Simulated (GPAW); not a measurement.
## Ballistic transport through H2 in line between two Rh chains, from relaxation to T(E)

Aim: the conductance of H2 in line between two Rh chains after relaxation, and whether geometry, basis or functional moves it most.

Main program and level: GPAW 26.7.0; GPAW LCAO, PAW setups; relaxation of the junction within the symmetry of its start, lead ends held, in the first sound run; inputs show where later runs differ.

**1. Set-up**

The cell holds 18 atoms: 16 Rh and 2 H. Cell: a = 9.000 Å, b = 9.000 Å, c = 38.156 Å, α = 90.0°, β = 90.0°, γ = 90.0°. Regions: left lead, 8 atoms (8 Rh); channel, 2 atoms (2 H); right lead, 8 atoms (8 Rh). Vacuum lies along a and b. The structure is stacked along c, and the current runs across the ab planes.

**2. Relaxation**

Transmission follows bond lengths closely, so the atoms between the held lead ends are relaxed first, within whatever symmetry the start has.

Input file run.py:

```python
import json
from ase import Atoms
from ase.constraints import FixAtoms
from ase.optimize import BFGS
from gpaw import GPAW, FermiDirac

device = Atoms(
    ['Rh', 'Rh', 'Rh', 'Rh', 'Rh', 'Rh', 'Rh', 'Rh', 'H', 'H', 'Rh', 'Rh', 'Rh', 'Rh', 'Rh', 'Rh', 'Rh', 'Rh'],
    positions=[
        [4.50000, 4.50000, 1.15000],
        [4.50000, 4.50000, 3.45000],
        [4.50000, 4.50000, 5.75000],
        [4.50000, 4.50000, 8.05000],
        [4.50000, 4.50000, 10.35000],
        [4.50000, 4.50000, 12.65000],
        [4.50000, 4.50000, 14.95000],
        [4.50000, 4.50000, 17.25000],
        [4.50000, 4.50000, 18.65280],
        [4.50000, 4.50000, 19.50280],
        [4.50000, 4.50000, 20.90560],
        [4.50000, 4.50000, 23.20560],
        [4.50000, 4.50000, 25.50560],
        [4.50000, 4.50000, 27.80560],
        [4.50000, 4.50000, 30.10560],
        [4.50000, 4.50000, 32.40560],
        [4.50000, 4.50000, 34.70560],
        [4.50000, 4.50000, 37.00560]],
    cell=[[9.0, 0.0, 0.0], [0.0, 9.0, 0.0], [0.0, 0.0, 38.1556]],
    pbc=True)

device.set_constraint(FixAtoms([0, 1, 2, 3, 4, 5, 6, 11, 12, 13, 14, 15, 16, 17]))
device.calc = GPAW(mode='lcao', basis='dzp', xc='PBE', h=0.18,
                   kpts={'size': (1, 1, 2), 'gamma': True},
                   symmetry={'tolerance': 1e-3, 'extra_ids': [1, 1, 1, 1, 1, 1, 1, 0, 0, 0, 0, 1, 1, 1, 1, 1, 1, 1]},
                   occupations=FermiDirac(0.1), maxiter=250,
                   mixer=dict(beta=0.1, nmaxold=8, weight=100.0),
                   convergence=dict(density=0.0001), txt='relax.txt')
path = []
opt = BFGS(device, maxstep=0.15)
opt.attach(lambda: path.append((device.get_potential_energy(), device.positions.tolist(), device.get_forces().tolist())))
relaxed = bool(opt.run(fmax=0.05, steps=50))
json.dump(dict(relaxed=relaxed, path=path, positions=device.positions.tolist(), moments=device.get_magnetic_moments().tolist(),
               forces=device.get_forces(apply_constraint=False).tolist()), open('result.json', 'w'))
```

The run is started by

```
$ OMP_NUM_THREADS=1 OPENBLAS_NUM_THREADS=1 python run.py
```

What it wrote:

```text
Step          Energy          fmax
BFGS:    0      -58.055464        4.964504
BFGS:    1      -58.625622        1.911375
BFGS:    2      -58.766855        0.803793
BFGS:    3      -58.806609        0.209035
BFGS:    4      -58.807473        0.072208
BFGS:    5      -58.807609        0.034366
```

The job ended after 13 min (1 thread of Arm Neoverse V2, shared host; peak memory 2 GiB).

Step by step:

| step | energy less that of the first step (eV) | largest force (eV/Å) |
| --- | --- | --- |
| 1 | 0.0000 | 4.9645 |
| 2 | -0.5887 | 1.9114 |
| 3 | -0.7426 | 0.8038 |
| 4 | -0.7935 | 0.2090 |
| 5 | -0.7942 | 0.0722 |
| 6 | -0.7940 | 0.0344 |

The atoms that moved most (Å):

| atom | dx | dy | dz | length |
| --- | --- | --- | --- | --- |
| Rh11 | 0.000 | 0.000 | 0.149 | 0.149 |
| Rh8 | 0.000 | 0.000 | -0.149 | 0.149 |
| H9 | 0.000 | 0.000 | 0.015 | 0.015 |
| H10 | 0.000 | 0.000 | -0.015 | 0.015 |

The relaxation lowered the energy of the cell by 0.794 eV (energies extrapolated to zero smearing; the optimiser's log prints free energies). The largest force left on a free atom is 0.034 eV/Å.

**3. GPAW, dzp**

Localised orbitals split the wire into layers that couple to their neighbours alone, which is what the Green's function method needs; double zeta with polarisation is the usual level for numbers.

This step: GPAW LCAO, PAW setups; Landauer transmission from Green's functions with principal layers (ASE), zero bias (GPAW 26.7.0).

Input file run.py:

```python
import json
import numpy as np
from ase import Atoms
from ase.transport.calculators import TransportCalculator
from gpaw import GPAW, FermiDirac
from gpaw.lcao.tools import get_lcao_hamiltonian
from scipy.linalg import eigh

# The junction with lead layers at both ends, along the third cell vector
device = Atoms(
    ['Rh', 'Rh', 'Rh', 'Rh', 'Rh', 'Rh', 'Rh', 'Rh', 'H', 'H', 'Rh', 'Rh', 'Rh', 'Rh', 'Rh', 'Rh', 'Rh', 'Rh'],
    positions=[
        [4.50000, 4.50000, 1.15000],
        [4.50000, 4.50000, 3.45000],
        [4.50000, 4.50000, 5.75000],
        [4.50000, 4.50000, 8.05000],
        [4.50000, 4.50000, 10.35000],
        [4.50000, 4.50000, 12.65000],
        [4.50000, 4.50000, 14.95000],
        [4.50000, 4.50000, 17.10140],
        [4.50000, 4.50000, 18.66816],
        [4.50000, 4.50000, 19.48744],
        [4.50000, 4.50000, 21.05420],
        [4.50000, 4.50000, 23.20560],
        [4.50000, 4.50000, 25.50560],
        [4.50000, 4.50000, 27.80560],
        [4.50000, 4.50000, 30.10560],
        [4.50000, 4.50000, 32.40560],
        [4.50000, 4.50000, 34.70560],
        [4.50000, 4.50000, 37.00560]],
    cell=[[9.0, 0.0, 0.0], [0.0, 9.0, 0.0], [0.0, 0.0, 38.1556]],
    pbc=True)

# One principal layer of the lead: the first 5 atoms of the device
lead = Atoms(
    ['Rh', 'Rh', 'Rh', 'Rh', 'Rh'],
    positions=[
        [4.50000, 4.50000, 1.15000],
        [4.50000, 4.50000, 3.45000],
        [4.50000, 4.50000, 5.75000],
        [4.50000, 4.50000, 8.05000],
        [4.50000, 4.50000, 10.35000]],
    cell=[[9.0, 0.0, 0.0], [0.0, 9.0, 0.0], [0.0, 0.0, 11.5]],
    pbc=True)

settings = dict(mode='lcao', basis='dzp', xc='PBE', h=0.2,
                occupations=FermiDirac(0.1), maxiter=250,
                mixer=dict(beta=0.1, nmaxold=8, weight=100.0),
                convergence=dict(density=0.0001))
energies = np.arange(-2, 2 + 1e-9, 0.025)
eta = 0.0001
n1, n2 = 1, 1
# k and -k transmit alike, so half of the mesh across the current serves
mesh = [(i, j) for i in range(n1) for j in range(n2) if (i, j) <= (-i % n1, -j % n2)]
weights = np.array([1 if (i, j) == (-i % n1, -j % n2) else 2 for i, j in mesh]) / (n1 * n2)

# [... helper functions left out ...]
fermi_lead = ground_state(lead, (1, 1, 10), 'lead.txt')
fermi_device = ground_state(device, (1, 1, 2), 'device.txt')
# [... loop over the mesh left out, but for ...]
        # Shift the lead onto the potential of the device's first layer
        shift = ((H[:, 0, 0] - H0[:, 0, 0]) / S0[0, 0]).real.mean()
# [...]
kT = 8.617333e-5 * 300
bias = [0.1, 0.2, 0.5, 1.0, 1.5, 2.0]
# [... integrals and printing left out ...]
```

What it wrote:

```text
basis functions: device 442, principal layer 135
Fermi level: lead -3.7264 eV, device -3.6624 eV; lead shifted by -0.0040 eV
largest coupling past the next layer 2.07e-04 eV, largest misfit of the first layer 0.138 eV
  E-E_F (eV)   T (one spin)  [channel counts left out]
    -2.000    5.9300e-01
    -1.975    5.9303e-01
    -1.950    5.9306e-01
    -1.925    5.9309e-01
    -1.900    5.9311e-01
    -1.875    5.9311e-01
    -1.850    5.9310e-01
    -1.825    5.9306e-01
    -1.800    5.9299e-01
    -1.775    5.9288e-01
    -1.750    5.9273e-01
    -1.725    5.9253e-01
    -1.700    5.9226e-01
    -1.675    5.9192e-01
    -1.650    5.9149e-01
    -1.625    5.9097e-01
[...]
1.825    8.1774e-01
     1.850    8.2349e-01
     1.875    8.2903e-01
     1.900    8.3437e-01
     1.925    8.3951e-01
     1.950    8.4446e-01
     1.975    8.4922e-01
     2.000    8.5378e-01
conductance at 300 K: 1.2177 G0 a cell; thermopower -1.252 uV/K
current from the zero-bias T(E) at 0.1 V: 9.4319 uA
current from the zero-bias T(E) at 0.2 V: 18.848 uA
current from the zero-bias T(E) at 0.5 V: 46.824 uA
current from the zero-bias T(E) at 1.0 V: 91.792 uA
current from the zero-bias T(E) at 1.5 V: 133.97 uA
current from the zero-bias T(E) at 2.0 V: 167.33 uA
```

Run time: 3.7 min. Hardware: 1 thread; peak memory 1.5 GiB.

This step gave:

- conductance: 1.218 G₀
- largest coupling past the next principal layer: 2.07e-4 eV
- largest misfit of the first principal layer: 0.1383 eV
- shift that aligns the lead: -0.003968 eV
- basis functions of the junction: 442
- basis functions of a principal layer: 135
- transmission at the Fermi level (one spin): 1.219

One spin. Table of transmission, zone mean by energy, zero at the Fermi level:

| energy (eV) | transmission, zone mean |
| --- | --- |
| -2.000 | 0.593 |
| -1.900 | 0.593 |
| -1.800 | 0.593 |
| -1.700 | 0.592 |
| -1.600 | 0.590 |
| -1.500 | 0.586 |
| -1.400 | 0.579 |
| -1.300 | 0.565 |
| -1.200 | 0.542 |
| -1.100 | 0.502 |
| -1.000 | 0.411 |
| -0.950 | 1.08 |
| -0.900 | 1.00 |
| -0.800 | 0.996 |
| -0.700 | 1.01 |
| -0.600 | 1.03 |
| -0.500 | 1.05 |
| -0.400 | 1.08 |
| -0.300 | 1.12 |
| -0.200 | 1.16 |
| -0.100 | 1.19 |
| 0.000 | 1.22 |
| 0.100 | 1.23 |
| 0.200 | 1.24 |
| 0.250 | 1.24 |
| 0.300 | 1.24 |
| 0.400 | 1.23 |
| 0.500 | 1.21 |
| 0.600 | 1.17 |
| 0.700 | 1.11 |
| 0.800 | 1.01 |
| 0.900 | 0.659 |
| 1.000 | 0.613 |
| 1.100 | 0.584 |
| 1.200 | 0.619 |
| 1.300 | 0.655 |
| 1.400 | 0.688 |
| 1.500 | 0.725 |
| 1.600 | 0.757 |
| 1.700 | 0.786 |
| 1.800 | 0.812 |
| 1.900 | 0.834 |
| 2.000 | 0.854 |

Not self-consistent under bias; the bias window is split evenly. Table of current through one cell, from the zero-bias transmission by bias:

| bias (V) | current through one cell, from the zero-bias transmission (μA) |
| --- | --- |
| 0.100 | 9.43 |
| 0.200 | 18.8 |
| 0.500 | 46.8 |
| 1.000 | 91.8 |
| 1.500 | 134 |
| 2.000 | 167 |

Table of transmission of the three most open eigenchannels by energy, zero at the Fermi level:

| energy (eV) | channel 1 | channel 2 | channel 3 |
| --- | --- | --- | --- |
| -2.000 | 0.583 | 0.00499 | 0.00499 |
| -1.900 | 0.582 | 0.00560 | 0.00560 |
| -1.800 | 0.580 | 0.00633 | 0.00633 |
| -1.700 | 0.578 | 0.00720 | 0.00720 |
| -1.600 | 0.574 | 0.00823 | 0.00823 |
| -1.500 | 0.567 | 0.00944 | 0.00944 |
| -1.400 | 0.557 | 0.0108 | 0.0108 |
| -1.300 | 0.541 | 0.0123 | 0.0123 |
| -1.200 | 0.515 | 0.0138 | 0.0138 |
| -1.100 | 0.471 | 0.0156 | 0.0156 |
| -1.000 | 0.376 | 0.0175 | 0.0175 |
| -0.900 | 0.942 | 0.0197 | 0.0197 |
| -0.800 | 0.936 | 0.0226 | 0.0226 |
| -0.700 | 0.946 | 0.0264 | 0.0264 |
| -0.600 | 0.951 | 0.0317 | 0.0317 |
| -0.500 | 0.956 | 0.0388 | 0.0388 |
| -0.400 | 0.964 | 0.0481 | 0.0481 |
| -0.300 | 0.973 | 0.0597 | 0.0597 |
| -0.200 | 0.983 | 0.0726 | 0.0726 |
| -0.100 | 0.990 | 0.0850 | 0.0850 |
| 0.000 | 0.995 | 0.0947 | 0.0947 |
| 0.100 | 0.998 | 0.100 | 0.100 |
| 0.200 | 0.998 | 0.102 | 0.102 |
| 0.300 | 0.997 | 0.101 | 0.101 |
| 0.400 | 0.992 | 0.0993 | 0.0993 |
| 0.500 | 0.977 | 0.0967 | 0.0967 |
| 0.600 | 0.949 | 0.0929 | 0.0929 |
| 0.700 | 0.904 | 0.0864 | 0.0864 |
| 0.800 | 0.833 | 0.0754 | 0.0754 |
| 0.900 | 0.544 | 0.0577 | 0.0577 |
| 1.000 | 0.552 | 0.0304 | 0.0304 |
| 1.100 | 0.584 | 2.0e-6 | 1.2e-9 |
| 1.200 | 0.619 | 2.0e-6 | 5.2e-12 |
| 1.300 | 0.655 | 2.0e-6 | 0 |
| 1.400 | 0.688 | 2.0e-6 | 0 |
| 1.500 | 0.725 | 2.1e-6 | 0 |
| 1.600 | 0.757 | 2.1e-6 | 0 |
| 1.700 | 0.786 | 2.1e-6 | 0 |
| 1.800 | 0.812 | 2.1e-6 | 0 |
| 1.900 | 0.834 | 2.1e-6 | 0 |
| 2.000 | 0.854 | 2.2e-6 | 0 |

Couplings past the next layer reach 2.1e-4 eV, small enough to drop; the matrix elements of the cell's first layer differ from the bulk lead's by up to 0.14 eV. That layer keeps its own values in the calculation, and only beyond it is the lead taken as perfect. The Fermi levels of lead and junction count from different zeros of potential, one for each periodic cell; with both set to zero, the small remaining shift is what aligns them. By hand: G = 1.218 × 77.48 μS = 94.3 μS, a resistance of 10.6 kΩ; at 0.1 V a linear junction would pass 9.43 μA, and the integral over the bias window gives 9.43 μA.

**4. Single-zeta polarised basis**

One radial function a shell plus polarisation makes the matrices smaller; the question is what that costs.

run.py: that of step 3 with these lines changed.

```diff
@@ -45,3 +45,3 @@
 
-settings = dict(mode='lcao', basis='dzp', xc='PBE', h=0.2,
+settings = dict(mode='lcao', basis='szp(dzp)', xc='PBE', h=0.2,
                 occupations=FermiDirac(0.1), maxiter=250,
```

What it wrote:

```text
basis functions: device 248, principal layer 75
Fermi level: lead -3.6290 eV, device -3.5791 eV; lead shifted by -0.0048 eV
largest coupling past the next layer 2.08e-04 eV, largest misfit of the first layer 0.143 eV
  E-E_F (eV)   T (one spin)  [channel counts left out]
    -2.000    6.1948e-01
    -1.975    6.1995e-01
    -1.950    6.2043e-01
    -1.925    6.2093e-01
    -1.900    6.2143e-01
    -1.875    6.2194e-01
    -1.850    6.2246e-01
    -1.825    6.2297e-01
    -1.800    6.2348e-01
    -1.775    6.2397e-01
    -1.750    6.2445e-01
    -1.725    6.2491e-01
    -1.700    6.2533e-01
    -1.675    6.2571e-01
    -1.650    6.2604e-01
    -1.625    6.2630e-01
[...]
1.825    8.3618e-01
     1.850    8.4215e-01
     1.875    8.4789e-01
     1.900    8.5341e-01
     1.925    8.5871e-01
     1.950    8.6380e-01
     1.975    8.6867e-01
     2.000    8.7335e-01
conductance at 300 K: 1.2119 G0 a cell; thermopower -0.9383 uV/K
current from the zero-bias T(E) at 0.1 V: 9.3879 uA
current from the zero-bias T(E) at 0.2 V: 18.762 uA
current from the zero-bias T(E) at 0.5 V: 46.616 uA
current from the zero-bias T(E) at 1.0 V: 91.432 uA
current from the zero-bias T(E) at 1.5 V: 133.3 uA
current from the zero-bias T(E) at 2.0 V: 165.26 uA
```

Run time: 2.2 min. Hardware: 1 thread; peak memory 1.4 GiB.

Numbers from this step:

```yaml
conductance: 1.212 G₀
largest_coupling_past_the_next_principal_layer: 2.08e-4 eV
largest_misfit_of_the_first_principal_layer: 0.1428 eV
shift_that_aligns_the_lead: -0.004799 eV
basis_functions_of_the_junction: 248
basis_functions_of_a_principal_layer: 75
transmission_at_the_fermi_level_one_spin: 1.213
```

One spin. The transmission, zone mean by energy, zero at the Fermi level:

| energy (eV) | transmission, zone mean |
| --- | --- |
| -2.000 | 0.619 |
| -1.800 | 0.623 |
| -1.600 | 0.626 |
| -1.400 | 0.623 |
| -1.200 | 0.600 |
| -1.000 | 0.507 |
| -0.800 | 1.01 |
| -0.600 | 1.05 |
| -0.400 | 1.09 |
| -0.200 | 1.17 |
| 0.000 | 1.21 |
| 0.200 | 1.23 |
| 0.400 | 1.21 |
| 0.600 | 1.14 |
| 0.800 | 0.953 |
| 1.000 | 0.584 |
| 1.200 | 0.619 |
| 1.400 | 0.700 |
| 1.600 | 0.772 |
| 1.800 | 0.830 |
| 2.000 | 0.873 |

Not self-consistent under bias; the bias window is split evenly. Current through one cell, from the zero-bias transmission against bias:

| bias (V) | current through one cell, from the zero-bias transmission (μA) |
| --- | --- |
| 0.100 | 9.39 |
| 0.200 | 18.8 |
| 0.500 | 46.6 |
| 1.000 | 91.4 |
| 1.500 | 133 |
| 2.000 | 165 |

The transmission of the three most open eigenchannels by energy, zero at the Fermi level:

| energy (eV) | channel 1 | channel 2 | channel 3 |
| --- | --- | --- | --- |
| -2.000 | 0.609 | 0.00534 | 0.00534 |
| -1.900 | 0.610 | 0.00592 | 0.00592 |
| -1.800 | 0.610 | 0.00662 | 0.00662 |
| -1.700 | 0.610 | 0.00746 | 0.00746 |
| -1.600 | 0.610 | 0.00847 | 0.00847 |
| -1.500 | 0.607 | 0.00966 | 0.00966 |
| -1.400 | 0.601 | 0.0110 | 0.0110 |
| -1.300 | 0.590 | 0.0125 | 0.0125 |
| -1.200 | 0.572 | 0.0140 | 0.0140 |
| -1.100 | 0.539 | 0.0156 | 0.0156 |
| -1.000 | 0.473 | 0.0174 | 0.0174 |
| -0.900 | 0.926 | 0.0229 | 0.0195 |
| -0.800 | 0.946 | 0.0222 | 0.0222 |
| -0.700 | 0.965 | 0.0258 | 0.0258 |
| -0.600 | 0.971 | 0.0307 | 0.0307 |
| -0.500 | 0.974 | 0.0376 | 0.0376 |
| -0.400 | 0.979 | 0.0467 | 0.0467 |
| -0.300 | 0.986 | 0.0580 | 0.0580 |
| -0.200 | 0.992 | 0.0706 | 0.0706 |
| -0.100 | 0.996 | 0.0826 | 0.0826 |
| 0.000 | 0.998 | 0.0917 | 0.0917 |
| 0.100 | 0.998 | 0.0964 | 0.0964 |
| 0.200 | 0.998 | 0.0972 | 0.0972 |
| 0.300 | 0.998 | 0.0954 | 0.0954 |
| 0.400 | 0.993 | 0.0925 | 0.0925 |
| 0.500 | 0.975 | 0.0890 | 0.0890 |
| 0.600 | 0.942 | 0.0844 | 0.0844 |
| 0.700 | 0.889 | 0.0774 | 0.0774 |
| 0.800 | 0.801 | 0.0661 | 0.0661 |
| 0.900 | 0.511 | 0.0489 | 0.0489 |
| 1.000 | 0.539 | 0.0227 | 0.0227 |
| 1.100 | 0.578 | 7.7e-8 | 2.9e-10 |
| 1.200 | 0.619 | 7.7e-8 | 2.7e-12 |
| 1.300 | 0.661 | 7.8e-8 | 0 |
| 1.400 | 0.700 | 7.8e-8 | 0 |
| 1.500 | 0.738 | 7.9e-8 | 0 |
| 1.600 | 0.772 | 8.0e-8 | 0 |
| 1.700 | 0.803 | 8.0e-8 | 0 |
| 1.800 | 0.830 | 8.1e-8 | 0 |
| 1.900 | 0.853 | 8.2e-8 | 0 |
| 2.000 | 0.873 | 8.2e-8 | 0 |

The conductance, 1.21 G₀, lies 0.5 % below that of the dzp run.

**5. Minimal basis**

The minimal basis is the cheapest rung: no second zeta and no polarisation.

run.py: that of step 4 with these lines changed.

```diff
@@ -45,3 +45,3 @@
 
-settings = dict(mode='lcao', basis='szp(dzp)', xc='PBE', h=0.2,
+settings = dict(mode='lcao', basis='sz(dzp)', xc='PBE', h=0.2,
                 occupations=FermiDirac(0.1), maxiter=250,
```

What it wrote:

```text
basis functions: device 194, principal layer 60
Fermi level: lead -3.6415 eV, device -3.5775 eV; lead shifted by -0.0036 eV
largest coupling past the next layer 2.07e-04 eV, largest misfit of the first layer 0.084 eV
  E-E_F (eV)   T (one spin)  channels
    -2.000    6.2253e-01    1.0000
    -1.975    6.2275e-01    1.0000
    -1.950    6.2297e-01    3.0000
[...]
1.975    8.9759e-01    1.0000
     2.000    9.0118e-01    1.0000
conductance at 300 K: 1.1533 G0 a cell; thermopower -0.6464 uV/K
current from the zero-bias T(E) at 0.1 V: 8.935 uA
current from the zero-bias T(E) at 0.2 V: 17.864 uA
current from the zero-bias T(E) at 0.5 V: 44.494 uA
current from the zero-bias T(E) at 1.0 V: 87.724 uA
current from the zero-bias T(E) at 1.5 V: 128.62 uA
current from the zero-bias T(E) at 2.0 V: 162.66 uA
```

Wall time 98 s (1 thread); peak memory 1.4 GiB.

This step gave:

```
conductance                                             : 1.153 G₀
largest coupling past the next principal layer          : 2.07e-4 eV
largest misfit of the first principal layer             : 0.08418 eV
shift that aligns the lead                              : -0.003632 eV
basis functions of the junction                         : 194
basis functions of a principal layer                    : 60
transmission at the Fermi level (one spin)              : 1.154
open channels of the lead at the Fermi level (one spin) : 4
```

The conductance, 1.15 G₀, lies 5.3 % below that of the dzp run.

**6. LDA in the dzp basis: xc = "LDA"**

Back in the dzp basis, the functional changes from PBE to LDA, to set the spread between functionals beside that between bases.

run.py: that of step 5 with these lines changed.

```diff
@@ -45,3 +45,3 @@
 
-settings = dict(mode='lcao', basis='sz(dzp)', xc='PBE', h=0.2,
+settings = dict(mode='lcao', basis='dzp', xc='LDA', h=0.2,
                 occupations=FermiDirac(0.1), maxiter=250,
```

What it wrote:

```text
basis functions: device 442, principal layer 135
Fermi level: lead -4.0648 eV, device -3.9976 eV; lead shifted by -0.0029 eV
largest coupling past the next layer 2.18e-04 eV, largest misfit of the first layer 0.131 eV
  E-E_F (eV)   T (one spin)  [channel counts left out]
    -2.000    5.9272e-01
    -1.975    5.9237e-01
    -1.950    5.9199e-01
[...]
1.975    8.6395e-01
     2.000    8.6799e-01
conductance at 300 K: 1.2203 G0 a cell; thermopower -1.268 uV/K
current from the zero-bias T(E) at 0.1 V: 9.4526 uA
current from the zero-bias T(E) at 0.2 V: 18.889 uA
current from the zero-bias T(E) at 0.5 V: 46.903 uA
current from the zero-bias T(E) at 1.0 V: 91.851 uA
current from the zero-bias T(E) at 1.5 V: 134 uA
current from the zero-bias T(E) at 2.0 V: 169.09 uA
```

Wall time 3.4 min (1 thread); peak memory 1.5 GiB.

Numbers from this step:

```
conductance                                    : 1.220 G₀
largest coupling past the next principal layer : 2.18e-4 eV
largest misfit of the first principal layer    : 0.1309 eV
shift that aligns the lead                     : -0.002892 eV
basis functions of the junction                : 442
basis functions of a principal layer           : 135
transmission at the Fermi level (one spin)     : 1.221
```

One spin. Table of transmission, zone mean by energy, zero at the Fermi level:

| energy (eV) | transmission, zone mean |
| --- | --- |
| -2.000 | 0.593 |
| -1.800 | 0.589 |
| -1.600 | 0.581 |
| -1.400 | 0.562 |
| -1.200 | 0.508 |
| -1.000 | 1.13 |
| -0.800 | 0.997 |
| -0.600 | 1.03 |
| -0.400 | 1.08 |
| -0.200 | 1.16 |
| 0.000 | 1.22 |
| 0.200 | 1.24 |
| 0.250 | 1.24 |
| 0.400 | 1.23 |
| 0.600 | 1.17 |
| 0.800 | 1.02 |
| 1.000 | 0.655 |
| 1.200 | 0.656 |
| 1.400 | 0.724 |
| 1.600 | 0.784 |
| 1.800 | 0.831 |
| 2.000 | 0.868 |

The conductance, 1.22 G₀, lies 0.2 % above that of the dzp run.

(Part 1 of 2 ends here.)

[Logs are printed without paths, hosts, clocks, repeated set-up lines and the standing remarks that a program may print on its own settings, such as how far it seeks lower states.]

[Hosts, paths, dates, database ids (printed as entryN), source tags and the programs' standing remarks are cut or masked in the printed files.]
